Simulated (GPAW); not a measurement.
**Screening of a field by WSi2N4 monolayer**

How does WSi2N4 monolayer screen a perpendicular field?

Main program and level: GPAW 26.7.0; GPAW, PAW setups; layer in a repeated cell with vacuum, relaxation of atoms and in-plane cell, in the first sound run; inputs show where later runs differ.

### Step 1. The starting structure

The cell holds 7 atoms: 4 N, 2 Si and 1 W. Its edges and angles: a = 2.920 Å, b = 2.920 Å, c = 23.101 Å, α = 90.0°, β = 90.0°, γ = 120.0°. Vacuum lies along c.

### Step 2. Relaxation

The atoms are relaxed first, since the surface dipole, and with it the work function, follows the positions of the outer layers.

File run.py:

```python
import json
import numpy as np
from ase import Atoms
from ase.filters import FrechetCellFilter
from ase.optimize import BFGS
from gpaw import GPAW, PW

slab = Atoms(
    ['N', 'Si', 'N', 'W', 'N', 'Si', 'N'],
    positions=[
        [0.00000, 0.00000, 8.00000],
        [-0.00000, 1.68586, 8.46943],
        [-0.00000, 1.68586, 10.21943],
        [0.00000, 0.00000, 11.55051],
        [-0.00000, 1.68586, 12.88159],
        [-0.00000, 1.68586, 14.63159],
        [0.00000, 0.00000, 15.10102]],
    cell=[[2.92, 0.0, 0.0], [-1.46, 2.52879, 0.0], [0.0, 0.0, 23.101]],
    pbc=[True, True, True])

slab.calc = GPAW(mode=PW(600), xc='PBE', kpts={'size': (12, 12, 1), 'gamma': True},
                 occupations={'name': 'fermi-dirac', 'width': 0.05}, nbands='200%',
                 convergence={'density': 1e-05}, maxiter=200,
                 symmetry={'tolerance': 1e-3}, txt='slab.txt')
result = {}
# The in-plane cell is free; stress needs a cell that repeats along all three vectors
path = []
opt = BFGS(FrechetCellFilter(slab, mask=[1, 1, 0, 0, 0, 1]), maxstep=0.2)
opt.attach(lambda: path.append((slab.get_potential_energy(), slab.positions.tolist(), slab.get_forces().tolist())))
result['relaxed'] = bool(opt.run(fmax=0.02, steps=45))
result['path'] = path
result['cell'] = slab.cell.tolist()
print('in-plane lattice', slab.cell.cellpar().round(4)[[0, 1, 5]])
energy = slab.get_potential_energy()
fermi = slab.calc.get_fermi_level()
v = slab.calc.get_electrostatic_potential().mean((0, 1)) - fermi
n = slab.calc.get_pseudo_density().mean((0, 1))
L = slab.cell[2, 2]
z = np.arange(len(v)) * L / len(v)
low, high = slab.positions[:, 2].min(), slab.positions[:, 2].max()
below, above = np.interp([low - 5.8, high + 5.8], z, v)
slopes = [np.interp(x, z, np.gradient(v, z)) for x in (low - 5.8, high + 5.8)]
eps = np.array([[slab.calc.get_eigenvalues(k, s) for k in range(len(slab.calc.get_ibz_k_points()))]
                for s in range(slab.calc.get_number_of_spins())]) - fermi
top, bottom = eps[eps < 0].max(), eps[eps > 0].min()
dipole = slab.get_dipole_moment()[2]
print(f'energy {energy:.4f} eV, Fermi level {fermi:.4f} eV, dipole {dipole:.5f} e A')
print(f'potential 5.8 A off the faces, from the Fermi level: lower {below:.4f} eV, upper {above:.4f} eV')
print(f'slope of the potential there: lower {slopes[0]:.5f}, upper {slopes[1]:.5f} eV/A')
print(f'nearest levels on the mesh: {top:.4f} and {bottom:.4f} eV')
print('magnetic moment', round(slab.get_magnetic_moment(), 3))
result.update(energy=energy, fermi=fermi, dipole=dipole, below=below, above=above, slopes=slopes, edges=[top, bottom],
              z=z.tolist(), v=v.tolist(), n=n.tolist(), positions=slab.positions.tolist(),
              forces=slab.get_forces(apply_constraint=False).tolist(), moments=slab.get_magnetic_moments().tolist())
json.dump(result, open('result.json', 'w'))
```

On the command line:

```
> OMP_NUM_THREADS=1 OPENBLAS_NUM_THREADS=1 python run.py
```

What it wrote:

```text
Step          Energy          fmax
BFGS:    0      -61.370717        1.987893
BFGS:    1      -61.482344        0.857329
BFGS:    2      -61.539281        0.470436
BFGS:    3      -61.538864        0.415127
BFGS:    4      -61.524629        0.293749
BFGS:    5      -61.515054        0.206553
BFGS:    6      -61.509411        0.043730
BFGS:    7      -61.509586        0.029050
BFGS:    8      -61.509658        0.033059
BFGS:    9      -61.509303        0.028726
BFGS:   10      -61.508355        0.023664
BFGS:   11      -61.507760        0.008464
in-plane lattice [  2.8793   2.8793 120.    ]
energy -61.5078 eV, Fermi level 2.3803 eV, dipole 0.00037 e A
potential 5.8 A off the faces, from the Fermi level: lower 4.1877 eV, upper 4.1860 eV
slope of the potential there: lower -0.00008, upper 0.00086 eV/A
nearest levels on the mesh: -1.2773 and 1.1994 eV
magnetic moment 0.0
```

Run time: 15 min. Hardware: 1 thread of Arm Neoverse V2, shared host; peak memory 0.55 GiB.

Numbers from this step:

```
dipole along the normal                    : 3.67e-4 e·Å
levels nearest the Fermi level on the mesh : -1.277, 1.199 eV from the Fermi level
```

The electrostatic potential energy of an electron (without an applied field's), less the Fermi level, planar mean oscillates, so the rows of the table below give means over windows of 1.11 Å about each position, cut where the curve ends. Its maxima inside the range that stand out by 2 % of the span (Å: eV): 9.6: -1.28, 10.7: -9.53, 12.4: -9.53, 13.5: -1.28. Its minima: 8.1: -24.5, 10.3: -14.2, 11.6: -30.8, 12.8: -14.2, 15.0: -24.5.

Table of electrostatic potential energy of an electron (without an applied field's), less the Fermi level, planar mean by z; means over each step:

```
z (Å)  electrostatic potential energy of an electron (without an applied field's), less the Fermi level, planar mean (eV)
 0.56                                                                                                                4.19
 1.67                                                                                                                4.19
 2.77                                                                                                                4.19
 3.88                                                                                                                4.19
 4.99                                                                                                                4.18
 6.10                                                                                                                4.06
 7.21                                                                                                              -0.986
 8.32                                                                                                               -21.2
 9.43                                                                                                               -4.86
10.54                                                                                                               -12.0
11.65                                                                                                               -24.1
12.76                                                                                                               -9.90
13.87                                                                                                               -7.30
14.98                                                                                                               -19.9
16.09                                                                                                                1.56
17.20                                                                                                                4.12
18.31                                                                                                                4.18
19.42                                                                                                                4.18
20.53                                                                                                                4.19
21.64                                                                                                                4.19
22.75                                                                                                                4.19
```

Pseudo valence density, planar mean against z:

| z (Å) | pseudo valence density, planar mean (e/Å³) |
| --- | --- |
| 5 | 1.3e-4 |
| 6 | 0.00325 |
| 7 | 0.0953 |
| 8 | 0.890 |
| 9 | 0.271 |
| 10 | 0.631 |
| 11 | 0.812 |
| 12 | 0.953 |
| 13 | 0.707 |
| 14 | 0.254 |
| 15 | 0.885 |
| 16 | 0.138 |
| 17 | 0.00468 |
| 18 | 1.8e-4 |

The relaxation lowered the energy of the cell by 0.137 eV (energies extrapolated to zero smearing; the optimiser's log prints free energies). The largest force left on a free atom is 0.0085 eV/Å.

### Step 3. The slab's potential

With the geometry fixed, the planar mean of the potential gives the vacuum level on each side.

This step: GPAW, PAW setups; slab in vacuum (GPAW 26.7.0).

The cell differs from the one that the last finished run ended in (c 23.101 → 23.151 Å).

File run.py:

```python
import json
import numpy as np
from ase import Atoms
from gpaw import GPAW, PW

slab = Atoms(
    ['N', 'Si', 'N', 'W', 'N', 'Si', 'N'],
    positions=[
        [-0.00000, -0.00000, 8.00000],
        [-0.00000, 1.66238, 8.53906],
        [-0.00000, 1.66238, 10.30198],
        [-0.00000, -0.00000, 11.57560],
        [-0.00000, 1.66238, 12.84923],
        [0.00000, 1.66238, 14.61214],
        [-0.00000, 0.00000, 15.15120]],
    cell=[[2.87934, -0.0, 0.0], [-1.43967, 2.49357, 0.0], [0.0, 0.0, 23.1512]],
    pbc=[True, True, False])

slab.calc = GPAW(mode=PW(500), xc='PBE', kpts={'size': (12, 12, 1), 'gamma': True},
                 occupations={'name': 'fermi-dirac', 'width': 0.05}, nbands='200%',
                 convergence={'density': 1e-05}, maxiter=200,
                 poissonsolver={'dipolelayer': 'xy'},
                 symmetry={'tolerance': 1e-3}, txt='slab.txt')
result = {}
energy = slab.get_potential_energy()
fermi = slab.calc.get_fermi_level()
v = slab.calc.get_electrostatic_potential().mean((0, 1)) - fermi
n = slab.calc.get_pseudo_density().mean((0, 1))
L = slab.cell[2, 2]
z = np.arange(len(v)) * L / len(v)
low, high = slab.positions[:, 2].min(), slab.positions[:, 2].max()
below, above = np.interp([low - 5.8, high + 5.8], z, v)
slopes = [np.interp(x, z, np.gradient(v, z)) for x in (low - 5.8, high + 5.8)]
eps = np.array([[slab.calc.get_eigenvalues(k, s) for k in range(len(slab.calc.get_ibz_k_points()))]
                for s in range(slab.calc.get_number_of_spins())]) - fermi
top, bottom = eps[eps < 0].max(), eps[eps > 0].min()
dipole = slab.get_dipole_moment()[2]
print(f'energy {energy:.4f} eV, Fermi level {fermi:.4f} eV, dipole {dipole:.5f} e A')
print(f'potential 5.8 A off the faces, from the Fermi level: lower {below:.4f} eV, upper {above:.4f} eV')
print(f'slope of the potential there: lower {slopes[0]:.5f}, upper {slopes[1]:.5f} eV/A')
print(f'nearest levels on the mesh: {top:.4f} and {bottom:.4f} eV')
print('magnetic moment', round(slab.get_magnetic_moment(), 3))
result.update(energy=energy, fermi=fermi, dipole=dipole, below=below, above=above, slopes=slopes, edges=[top, bottom],
              z=z.tolist(), v=v.tolist(), n=n.tolist(), positions=slab.positions.tolist(),
              forces=slab.get_forces(apply_constraint=False).tolist(), moments=slab.get_magnetic_moments().tolist())
json.dump(result, open('result.json', 'w'))
```

What it wrote:

```text
energy -59.7462 eV, Fermi level 2.2124 eV, dipole 0.00007 e A
potential 5.8 A off the faces, from the Fermi level: lower 4.3467 eV, upper 4.3455 eV
slope of the potential there: lower -0.00114, upper 0.00114 eV/A
nearest levels on the mesh: -1.1027 and 1.3462 eV
magnetic moment 0.0
```

Wall time 53 s (1 thread); peak memory 0.25 GiB.

Numbers from this step:

| Property | Result |
| --- | --- |
| dipole along the normal | 7.36e-5 e·Å |
| levels nearest the Fermi level on the mesh | -1.103, 1.346 eV from the Fermi level |
| upper work function | 4.345 eV |
| lower work function | 4.347 eV |
| upper ionisation energy | 5.448 eV |

The electrostatic potential energy of an electron (without an applied field's), less the Fermi level, planar mean oscillates, so the rows of the table below give means over windows of 1.06 Å about each position, cut where the curve ends. Its maxima inside the range that stand out by 2 % of the span (Å: eV): 9.6: -1.09, 10.7: -9.36, 12.4: -9.36, 13.5: -1.09. Its minima: 8.1: -24.4, 10.3: -14.3, 11.6: -30.6, 12.8: -14.3, 15.0: -24.4.

Table of electrostatic potential energy of an electron (without an applied field's), less the Fermi level, planar mean by z; means over each step:

```csv
z (Å),"electrostatic potential energy of an electron (without an applied field's), less the Fermi level, planar mean (eV)"
0.53,4.35
1.59,4.35
2.65,4.35
3.71,4.34
4.77,4.34
5.83,4.29
6.89,2.77
7.95,-16.8
9.01,-11.5
10.07,-7.53
11.13,-19.5
12.19,-16.5
13.25,-6.04
14.31,-14.9
15.37,-13.1
16.43,3.45
17.49,4.31
18.55,4.34
19.61,4.34
20.67,4.35
21.73,4.35
22.79,4.35
```

Pseudo valence density, planar mean against z:

z (Å), pseudo valence density, planar mean (e/Å³) and a bar:
```
        5       0.00 
        6       0.00 
        7       0.09 ###
        8       0.88 ##########################
        9       0.28 ########
       10       0.62 ##################
       11       0.77 #######################
       12       1.01 ##############################
       13       0.71 #####################
       14       0.25 ########
       15       0.88 ##########################
       16       0.15 ####
       17       0.01 
       18       0.00 
       19       0.00
```

Force by atom:

| atom | x (eV/Å) | y (eV/Å) | z (eV/Å) | size |
| --- | --- | --- | --- | --- |
| N1 | 0.000 | 0.000 | -0.186 | 0.186 |
| Si2 | 0.000 | 0.000 | 0.040 | 0.040 |
| N3 | 0.000 | 0.000 | 0.047 | 0.047 |
| W4 | 0.000 | 0.000 | 0.000 | 0.000 |
| N5 | 0.000 | 0.000 | -0.047 | 0.047 |
| Si6 | 0.000 | 0.000 | -0.040 | 0.040 |
| N7 | 0.000 | 0.000 | 0.186 | 0.186 |

The layer is gapped, so the Fermi level lies somewhere inside the gap, set by smearing and numerics, and these work functions are no property of the material; the band edges below the vacuum level are. The potential is flat to 0.001 eV/Å where it is read, so the vacuum is wide enough.

### Step 4. In a field

A uniform field along the normal polarises the slab; the atoms stay fixed, so this is the electronic response alone.

Edit run.py of step 3 so:

```diff
@@ -4,2 +4,3 @@
 from gpaw import GPAW, PW
+from gpaw.external import ConstantElectricField
 
@@ -22,2 +23,3 @@
                  poissonsolver={'dipolelayer': 'xy'},
+                 external=ConstantElectricField(-0.2, [0, 0, 1]),
                  symmetry={'tolerance': 1e-3}, txt='slab.txt')
```

What it wrote:

```text
energy -59.7523 eV, Fermi level 2.1955 eV, dipole -0.06295 e A
potential 5.8 A off the faces, from the Fermi level: lower 3.5704 eV, upper 5.1570 eV
slope of the potential there: lower -0.00113, upper 0.00113 eV/A
nearest levels on the mesh: -1.0867 and 1.3413 eV
magnetic moment 0.0
```

It took 3 min on 1 thread; peak memory 0.55 GiB.

Numbers from this step:

```
dipole along the normal                                         : -0.06295 e·Å
levels nearest the Fermi level on the mesh                      : -1.087, 1.341 eV from the Fermi level
potential below the slab, the applied field's own ramp left out : 3.570 eV from the Fermi level
potential above the slab, the applied field's own ramp left out : 5.157 eV from the Fermi level
```

The electrostatic potential energy of an electron (without an applied field's), less the Fermi level, planar mean oscillates, so the rows of the table below give means over windows of 1.06 Å about each position, cut where the curve ends. Its maxima inside the range that stand out by 2 % of the span (Å: eV): 9.6: -1.43, 10.7: -9.51, 12.4: -9.18, 13.5: -0.725. Its minima: 8.1: -25.0, 10.3: -14.5, 11.6: -30.6, 12.8: -14.0, 15.0: -23.8.

Electrostatic potential energy of an electron (without an applied field's), less the Fermi level, planar mean against z; means over each step:

```csv
z (Å),"electrostatic potential energy of an electron (without an applied field's), less the Fermi level, planar mean (eV)"
0.53,3.71
1.59,3.57
2.65,3.57
3.71,3.57
4.77,3.57
5.83,3.52
6.89,2.03
7.95,-17.4
9.01,-11.9
10.07,-7.80
11.13,-19.6
12.19,-16.4
13.25,-5.72
14.31,-14.4
15.37,-12.5
16.43,4.23
17.49,5.12
18.55,5.15
19.61,5.16
20.67,5.16
21.73,5.16
22.79,5.05
```

Force by atom:

| atom | x (eV/Å) | y (eV/Å) | z (eV/Å) | size |
| --- | --- | --- | --- | --- |
| N1 | 0.000 | 0.000 | -0.115 | 0.115 |
| Si2 | 0.000 | 0.000 | -0.090 | 0.090 |
| N3 | 0.000 | 0.000 | 0.112 | 0.112 |
| W4 | 0.000 | 0.000 | -0.021 | 0.021 |
| N5 | 0.000 | 0.000 | 0.020 | 0.020 |
| Si6 | 0.000 | 0.000 | -0.169 | 0.169 |
| N7 | 0.000 | 0.000 | 0.260 | 0.260 |

The dipole is now -0.0630 e Å, against 7.4e-5 in the run without a field.

### Step 5. Field on

Edit run.py of step 4 so:

```diff
@@ -23,3 +23,3 @@
                  poissonsolver={'dipolelayer': 'xy'},
-                 external=ConstantElectricField(-0.2, [0, 0, 1]),
+                 external=ConstantElectricField(-0.1, [0, 0, 1]),
                  symmetry={'tolerance': 1e-3}, txt='slab.txt')
```

What it wrote:

```text
energy -59.7476 eV, Fermi level 2.2982 eV, dipole -0.03148 e A
potential 5.8 A off the faces, from the Fermi level: lower 3.8637 eV, upper 4.6571 eV
slope of the potential there: lower -0.00113, upper 0.00113 eV/A
nearest levels on the mesh: -1.1888 and 1.2547 eV
magnetic moment 0.0
```

Elapsed: 3 min, on 1 thread; peak memory 0.55 GiB.

This step gave:

| Item | Value |
| --- | --- |
| dipole along the normal | -0.03148 e·Å |
| levels nearest the Fermi level on the mesh | -1.189, 1.255 eV from the Fermi level |
| potential below the slab, the applied field's own ramp left out | 3.864 eV from the Fermi level |
| potential above the slab, the applied field's own ramp left out | 4.657 eV from the Fermi level |

The electrostatic potential energy of an electron (without an applied field's), less the Fermi level, planar mean oscillates, so the rows of the table below give means over windows of 1.06 Å about each position, cut where the curve ends. Its maxima inside the range that stand out by 2 % of the span (Å: eV): 9.6: -1.35, 10.7: -9.53, 12.4: -9.36, 13.5: -1.00. Its minima: 8.1: -24.8, 10.3: -14.5, 11.6: -30.7, 12.8: -14.2, 15.0: -24.2.

Table of electrostatic potential energy of an electron (without an applied field's), less the Fermi level, planar mean by z; means over each step:

z (Å), electrostatic potential energy of an electron (without an applied field's), less the Fermi level, planar mean (eV) and a bar from the least value:
```
     0.53        3.9 #############################
     1.59        3.9 #############################
     2.65        3.9 #############################
     3.71        3.9 #############################
     4.77        3.9 #############################
     5.83        3.8 #############################
     6.89        2.3 ###########################
     7.95      -17.2 ###
     9.01      -11.8 ##########
    10.07       -7.8 ###############
    11.13      -19.6 
    12.19      -16.5 ####
    13.25       -6.0 #################
    14.31      -14.7 ######
    15.37      -12.9 ########
    16.43        3.7 #############################
    17.49        4.6 ##############################
    18.55        4.7 ##############################
    19.61        4.7 ##############################
    20.67        4.7 ##############################
    21.73        4.7 ##############################
    22.79        4.6 ##############################
```

Force by atom:

```csv
atom,x (eV/Å),y (eV/Å),z (eV/Å),size
N1,0.000,0.000,-0.151,0.151
Si2,0.000,0.000,-0.025,0.025
N3,0.000,0.000,0.079,0.079
W4,0.000,0.000,-0.010,0.010
N5,0.000,0.000,-0.014,0.014
Si6,0.000,0.000,-0.104,0.104
N7,0.000,0.000,0.223,0.223
```

The dipole is now -0.0315 e Å, against 7.4e-5 in the run without a field.

### Step 6. In a field

Edit run.py of step 5 so:

```diff
@@ -23,3 +23,3 @@
                  poissonsolver={'dipolelayer': 'xy'},
-                 external=ConstantElectricField(-0.1, [0, 0, 1]),
+                 external=ConstantElectricField(-0.05, [0, 0, 1]),
                  symmetry={'tolerance': 1e-3}, txt='slab.txt')
```

What it wrote:

```text
energy -59.7464 eV, Fermi level 2.2531 eV, dipole -0.01573 e A
potential 5.8 A off the faces, from the Fermi level: lower 4.1072 eV, upper 4.5036 eV
slope of the potential there: lower -0.00113, upper 0.00113 eV/A
nearest levels on the mesh: -1.1436 and 1.3040 eV
magnetic moment 0.0
```

The job ended after 3 min (1 thread; peak memory 0.55 GiB).

### Step 7. In a field

Edit run.py of step 6 so:

```diff
@@ -23,3 +23,3 @@
                  poissonsolver={'dipolelayer': 'xy'},
-                 external=ConstantElectricField(-0.05, [0, 0, 1]),
+                 external=ConstantElectricField(0.05, [0, 0, 1]),
                  symmetry={'tolerance': 1e-3}, txt='slab.txt')
```

What it wrote:

```text
energy -59.7464 eV, Fermi level 2.2531 eV, dipole 0.01573 e A
potential 5.8 A off the faces, from the Fermi level: lower 4.5036 eV, upper 4.1071 eV
slope of the potential there: lower -0.00113, upper 0.00113 eV/A
nearest levels on the mesh: -1.1435 and 1.3040 eV
magnetic moment 0.0
```

Wall time 3 min (1 thread); peak memory 0.55 GiB.

(Part 1 of 2 ends here.)

[Logs are printed without paths, hosts, clocks, repeated set-up lines and the standing remarks that a program may print on its own settings, such as how far it seeks lower states.]

[Hosts, paths, dates, database ids (printed as entryN), source tags and the programs' standing remarks are cut or masked in the printed files.]
